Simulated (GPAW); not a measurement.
Records of electronic-structure calculations.

```xyz
3
Lattice="2.852 0.000 0.000 -1.426 2.470 0.000 0.000 0.000 19.958" Properties=species:S:1:pos:R:3 subject="1T-MnO2 monolayer: work function by functional and basis" method="GPAW, PAW setups; slab in vacuum (and 2 further levels or steps)" program="GPAW 26.7.0" settings_of_one_run="mode pw, cutoff 500 eV, PBE, k mesh (12, 12), fermi-dirac smearing, smearing width 0.05 eV, nbands 160, dipole on, probe 6.8 Å, vac 9 Å, collinear spin, starting moments 0 4 0 μB" cost="9 runs, 17 min in all on 1 thread of Arm Neoverse V1, shared host (the runs of this entry)" notes="Work functions of a gapped slab move with the place of the Fermi level in the gap; over the runs without a planted fault the highest filled level on the mesh lies 7.66 (revPBE) to 8.31 eV (vdW-DF2) under the upper vacuum level. One magnetic start was tried; another order may lie lower. The layer’s cell and atoms come from the relaxation; spin-orbit coupling and temperature are left out." work_function_both_faces_fermi_level_placed_in_the_gap_by_the_smearing="7.17 eV" ionisation_energy_from_the_upper_face_highest_filled_level_on_the_mesh="7.76 eV" electron_affinity_from_the_upper_face_lowest_empty_kohn_sham_level_on_the_mesh="6.66 eV" dipole_along_the_normal="-5.3e-5 e Å, near the numerical noise"
O     1.426    0.823    9.000
Mn    0.000    0.000    9.979
O     0.000    1.647   10.958
```

[Logs are printed without paths, hosts, clocks, repeated set-up lines and the standing remarks that a program may print on its own settings, such as how far it seeks lower states.]

[Hosts, paths, dates, database ids (printed as entryN), source tags and the programs' standing remarks are cut or masked in the printed files.]
